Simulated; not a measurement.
Entries from a set of simulations; values are calculated unless marked as measured.

A ladder of settings on generalised stacking fault on (111) (glide set) of a Ge-Si solid solution (72 atoms). The cell holds 72 atoms: 51 Ge and 21 Si. Cell: a = 6.849 Å, b = 11.862 Å, c = 19.579 Å, α = 90.0°, β = 88.3°, γ = 90.0°. It derives from Ge and Si. diamond-structure Ge (a = 5.5919 A), cell with z along [111], 1 x 3 x 2 periods; the third cell vector is tilted by 0.083 of 1/2[11-2] and lengthened by 0.2 A, so the cell holds one fault (glide set); displaced by a Gaussian of 0.01 A; 21 of 72 Ge sites given to Si at random (lattice constant by Vegard's rule between Ge and Si). The structure's axis is c. The calculation used Kohn-Sham DFT, PBE, PAW (set soft_2), plane waves (and 4 further levels or steps), with cutoff 420 eV, 2×1×1 k-mesh, Gaussian occupations, smearing width 0.025 eV, threads 8, repeats 1×1×1 in one of its runs. The free energy per atom is -3227.5591 eV/atom and the density is 4.485 g/cm³. The pressure is 3.276 GPa. The r.m.s. force component is 0.4746 eV/Å. The spacing of highest filled and lowest empty level is 0.1846 eV and the wall time of the 9 DFT runs is 2.4 min. It took 9 runs, 2.4 min in all on 8 threads of AMD EPYC 9R45, shared host (the runs of this entry). No finished run tests a higher cutoff or a denser k-mesh on its own, so convergence there is open. Of the numerical variants, crystal.symmetry.detect = false (2.0e-4 %) and support functions low (0.049 %) stay within 1 % of the reference; cutoff 250 eV (4.3 %) and Γ point alone (39 %) lie over 1 %. Among the changes of functional, dispersion, potentials or spin set against this reference, dispersion D3(BJ)+ATM moves the forces most, by 64 meV/Å r.m.s. (13 %). At 72 atoms the run with support functions low takes roughly 2.5 times the time of plane waves (whose run also made extra analyses, so the like-for-like ratio is larger), in 11 SCF cycles against 13. The geometry was built by rule, was displaced at random and isn't relaxed at this level: its force components are 0.47 eV/Å r.m.s. The host structure and its lattice constant were typed by rule, without a check against the phase diagram.

[Hosts, paths, dates, database ids (printed as entryN), source tags and the programs' standing remarks are cut or masked in the printed files.]
